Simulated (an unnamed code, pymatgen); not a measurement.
## Simulating diffraction from TiZnCu

Wanted: positions, intensities and indices of the lines of TiZnCu. The structure is made up (other elements in a known structure type) and was relaxed with DFT (PBEsol) in that symmetry; it need not be stable.

Library: pymatgen 2026.9.24; kinematic powder X-ray diffraction, neutral independent atoms without anomalous dispersion, Lorentz-polarisation factor of an unpolarised beam without monochromator. For the neutron runs: kinematic powder neutron diffraction, constant wavelength, bound coherent scattering lengths of natural elements, Lorentz factor 1/(sin² θ cos θ), nuclear scattering alone. For the neutron runs: kinematic powder neutron diffraction, constant wavelength, bound coherent scattering lengths of natural elements

## Run 1: X-rays of λ = 1 Å

Contents of run.py:

```python
from pymatgen.analysis.diffraction.xrd import XRDCalculator
from pymatgen.core import Lattice, Structure

s = Structure.from_spacegroup(
    "P6_3/mmc", Lattice.hexagonal(4.29576, 5.17419),
    ["Zn", "Cu", "Ti"],
    [[1/3, 2/3, 0.75],
     [0, 0, 0],
     [1/3, 2/3, 0.25]], tol=1e-3)
print(s.composition.formula, "|", len(s), "sites | density %.3f g/cm^3" % s.density)
calc = XRDCalculator(wavelength=1)
pat = calc.get_pattern(s, two_theta_range=(0, 55))
from math import pi
print("  2theta        Q        d        I  hkl")
for tt, d, i, hkls in zip(pat.x, pat.d_hkls, pat.y, pat.hkls):
    if i >= 1:
        print(f"{tt:8.3f} {2 * pi / d:8.4f} {d:8.4f} {i:8.2f}  " + " ".join("(" + " ".join(map(str, h["hkl"])) + ")x%d" % h["multiplicity"] for h in hkls))
```

```console
$ python run.py
```

```text
Ti2 Zn2 Cu2 | 6 sites | density 7.102 g/cm^3
  2theta        Q        d        I  hkl
  15.448   1.6889   3.7202     1.05  (1 0 -1 0)x6
  19.056   2.0802   3.0205     5.98  (1 0 -1 1)x12
  22.287   2.4287   2.5871     3.92  (0 0 0 2)x2
  26.922   2.9253   2.1479   100.00  (2 -1 -1 0)x6
  27.231   2.9582   2.1240    90.68  (1 0 -1 2)x12
  33.194   3.5895   1.7504     1.53  (2 0 -2 1)x12
  35.223   3.8021   1.6526     5.99  (2 -1 -1 2)x12
  37.270   4.0155   1.5648     1.09  (1 0 -1 3)x12
  38.667   4.1603   1.5103    30.23  (2 0 -2 2)x12
  43.244   4.6305   1.3569     1.36  (3 -1 -2 1)x24
  45.478   4.8573   1.2935     6.14  (0 0 0 4)x2
  47.557   5.0668   1.2401    15.68  (3 0 -3 0)x6
  47.747   5.0858   1.2354    28.94  (3 -1 -2 2)x24
  53.119   5.6188   1.1183     1.46  (3 0 -3 2)x12
  53.644   5.6702   1.1081    20.07  (2 -1 -1 4)x12
```

Run time: 1.3 s on 4 threads of Arm Neoverse V2, with other jobs on the host, peak memory 0.17 GiB.

15 lines are printed; the strongest is 110 at 26.92° (d = 2.148 Å).

## Run 2

File sample.cif:

```cif
data_sample
_cell_length_a 4.29576
_cell_length_b 4.29576
_cell_length_c 5.17419
_cell_angle_alpha 90.0000
_cell_angle_beta 90.0000
_cell_angle_gamma 120.0000
_space_group_name_H-M_alt 'P6_3/mmc'
_space_group_IT_number 194
loop_
_space_group_symop_operation_xyz
  'x,y,z'
  '-x,-y,-z'
  'x-y,x,z+1/2'
  '-x+y,-x,-z+1/2'
  '-y,x-y,z'
  'y,-x+y,-z'
  '-x,-y,z+1/2'
  'x,y,-z+1/2'
  '-x+y,-x,z'
  'x-y,x,-z'
  'y,-x+y,z+1/2'
  '-y,x-y,-z+1/2'
  '-y,-x,-z+1/2'
  'y,x,z+1/2'
  '-x,-x+y,-z'
  'x,x-y,z'
  '-x+y,y,-z+1/2'
  'x-y,-y,z+1/2'
  'y,x,-z'
  '-y,-x,z'
  'x,x-y,-z+1/2'
  '-x,-x+y,z+1/2'
  'x-y,-y,-z'
  '-x+y,y,z'
loop_
_atom_site_label
_atom_site_type_symbol
_atom_site_fract_x
_atom_site_fract_y
_atom_site_fract_z
_atom_site_occupancy
  Zn1 Zn 0.333333 0.666667 0.750000 1
  Cu1 Cu 0.000000 0.000000 0.000000 1
  Ti1 Ti 0.333333 0.666667 0.250000 1
```

Contents of run.py:

```python
from pymatgen.analysis.diffraction.xrd import XRDCalculator
from pymatgen.core import Structure

s = Structure.from_file("sample.cif")
print(s.composition.formula, "|", len(s), "sites | density %.3f g/cm^3" % s.density)
calc = XRDCalculator(wavelength="CuKa1", debye_waller_factors={"Zn": 0.0113, "Cu": 0.0108, "Ti": 0.0141})
pat = calc.get_pattern(s, two_theta_range=(0, 80))
print("2theta      d       I   hkl x multiplicity")
for tt, d, i, hkls in zip(pat.x, pat.d_hkls, pat.y, pat.hkls):
    if i >= 0.5:
        print("%7.3f %7.4f %7.2f  " % (tt, d, i) + " ".join("(" + " ".join(map(str, h["hkl"])) + ")x%d" % h["multiplicity"] for h in hkls))
```

```console
$ python run.py
```

```text
Ti2 Zn2 Cu2 | 6 sites | density 7.102 g/cm^3
2theta      d       I   hkl x multiplicity
 23.899  3.7202    1.13  (1 0 -1 0)x6
 29.549  3.0205    6.29  (1 0 -1 1)x12
 34.644  2.5871    4.04  (0 0 0 2)x2
 42.031  2.1479  100.00  (2 -1 -1 0)x6
 42.527  2.1240   90.49  (1 0 -1 2)x12
 52.214  1.7504    1.47  (2 0 -2 1)x12
 55.564  1.6526    5.67  (2 -1 -1 2)x12
 58.980  1.5648    1.02  (1 0 -1 3)x12
 61.332  1.5103   28.10  (2 0 -2 2)x12
 69.176  1.3569    1.25  (3 -1 -2 1)x24
 73.094  1.2935    5.68  (0 0 0 4)x2
 76.801  1.2401   14.66  (3 0 -3 0)x6
 77.143  1.2354   27.09  (3 -1 -2 2)x24
```

Time and hardware: 1.3 s on 4 threads of Arm Neoverse V2, with other jobs on the host, peak memory 0.17 GiB.

What went wrong?

The fault: U values given where B is asked. The program takes B = 8π²U, about 79 times U, so these values damp almost nothing and high-angle lines come out too strong. This output isn't the pattern of the compound under the conditions meant.

## Run 3: neutrons of λ = 1.494 Å

run.py:

```python
from pymatgen.analysis.diffraction.neutron import NDCalculator
from pymatgen.core import Lattice, Structure

s = Structure.from_spacegroup(
    "P6_3/mmc", Lattice.hexagonal(4.29576, 5.17419),
    ["Zn", "Cu", "Ti"],
    [[1/3, 2/3, 0.75],
     [0, 0, 0],
     [1/3, 2/3, 0.25]], tol=1e-3)
print(s.composition.formula, "|", len(s), "sites | density %.3f g/cm^3" % s.density)
calc = NDCalculator(wavelength=1.494)
pat = calc.get_pattern(s, two_theta_range=(0, 80))
print("2theta      d       I   hkl x multiplicity")
for tt, d, i, hkls in zip(pat.x, pat.d_hkls, pat.y, pat.hkls):
    if i >= 1:
        print("%7.3f %7.4f %7.2f  " % (tt, d, i) + " ".join("(" + " ".join(map(str, h["hkl"])) + ")x%d" % h["multiplicity"] for h in hkls))
```

```console
$ python run.py
```

```text
Ti2 Zn2 Cu2 | 6 sites | density 7.102 g/cm^3
2theta      d       I   hkl x multiplicity
 23.167  3.7202   52.36  (1 0 -1 0)x6
 28.636  3.0205  100.00  (1 0 -1 1)x12
 33.565  2.5871    5.95  (0 0 0 2)x2
 40.704  2.1479   41.57  (2 -1 -1 0)x6
 41.182  2.1240   64.13  (1 0 -1 2)x12
 47.355  1.8601   14.00  (2 0 -2 0)x6
 50.523  1.7504   35.98  (2 0 -2 1)x12
 53.747  1.6526   15.64  (2 -1 -1 2)x12
 57.030  1.5648   29.59  (1 0 -1 3)x12
 59.289  1.5103   34.92  (2 0 -2 2)x12
 64.180  1.4061   17.30  (3 -1 -2 0)x12
 66.805  1.3569   46.84  (3 -1 -2 1)x24
 70.547  1.2935    5.77  (0 0 0 4)x2
 72.405  1.2647   21.05  (2 0 -2 3)x12
 74.081  1.2401   16.28  (3 0 -3 0)x6
 74.407  1.2354   51.00  (3 -1 -2 2)x24
 75.381  1.2218   13.98  (1 0 -1 4)x12
```

Run time: 1.3 s on 4 threads of Arm Neoverse V2, on a shared host, peak memory 0.17 GiB.

17 lines are printed; the strongest is 101 at 28.64° (d = 3.021 Å).

## Run 4: neutrons of λ = 1.494 Å

Changes to run.py:

```diff
@@ -6 +6 @@
-    ["Zn", "Cu", "Ti"],
+    ["Zn", "Cu", {"Ti": 0.5, "Zr": 0.5}],
```

```console
$ python run.py
```

```text
Zr1 Ti1 Zn2 Cu2 | 6 sites | density 7.972 g/cm^3
2theta      d       I   hkl x multiplicity
 23.167  3.7202   17.31  (1 0 -1 0)x6
 28.636  3.0205   16.19  (1 0 -1 1)x12
 40.704  2.1479   90.06  (2 -1 -1 0)x6
 41.182  2.1240  100.00  (1 0 -1 2)x12
 47.355  1.8601    4.63  (2 0 -2 0)x6
 50.523  1.7504    5.83  (2 0 -2 1)x12
 57.030  1.5648    4.79  (1 0 -1 3)x12
 59.289  1.5103   54.46  (2 0 -2 2)x12
 64.180  1.4061    5.72  (3 -1 -2 0)x12
 66.805  1.3569    7.59  (3 -1 -2 1)x24
 70.547  1.2935   12.50  (0 0 0 4)x2
 72.405  1.2647    3.41  (2 0 -2 3)x12
 74.081  1.2401   35.26  (3 0 -3 0)x6
 74.407  1.2354   79.53  (3 -1 -2 2)x24
 75.381  1.2218    4.62  (1 0 -1 4)x12
```

It took 1.3 s on 4 threads of Arm Neoverse V2, on a shared host, peak memory 0.17 GiB.

15 lines are printed; the strongest is 102 at 41.18° (d = 2.124 Å), with Zr in place of Ti, at the fixed cell, x = 0.5.

**Reading.** The cell of run 1 is hexagonal, P6_3/mmc. In the true structure no condition holds for general hkl: the lattice is primitive. Further conditions: hhl: l=2n (conditions on zones mark glide planes, those on rows screw axes). Absences alone leave P31c, P-31c, P6_3mc, P-62c and P6_3/mmc; intensities must choose among them. pymatgen writes hexagonal indices with four numbers and prints one member of each family of equal d, which need not be the member that the centring allows; its multiplicities count absent members too.

[Logs are printed without paths, hosts, clocks, repeated set-up lines and the standing remarks that a program may print on its own settings, such as how far it seeks lower states.]

[A formula made up here can match a known compound.]
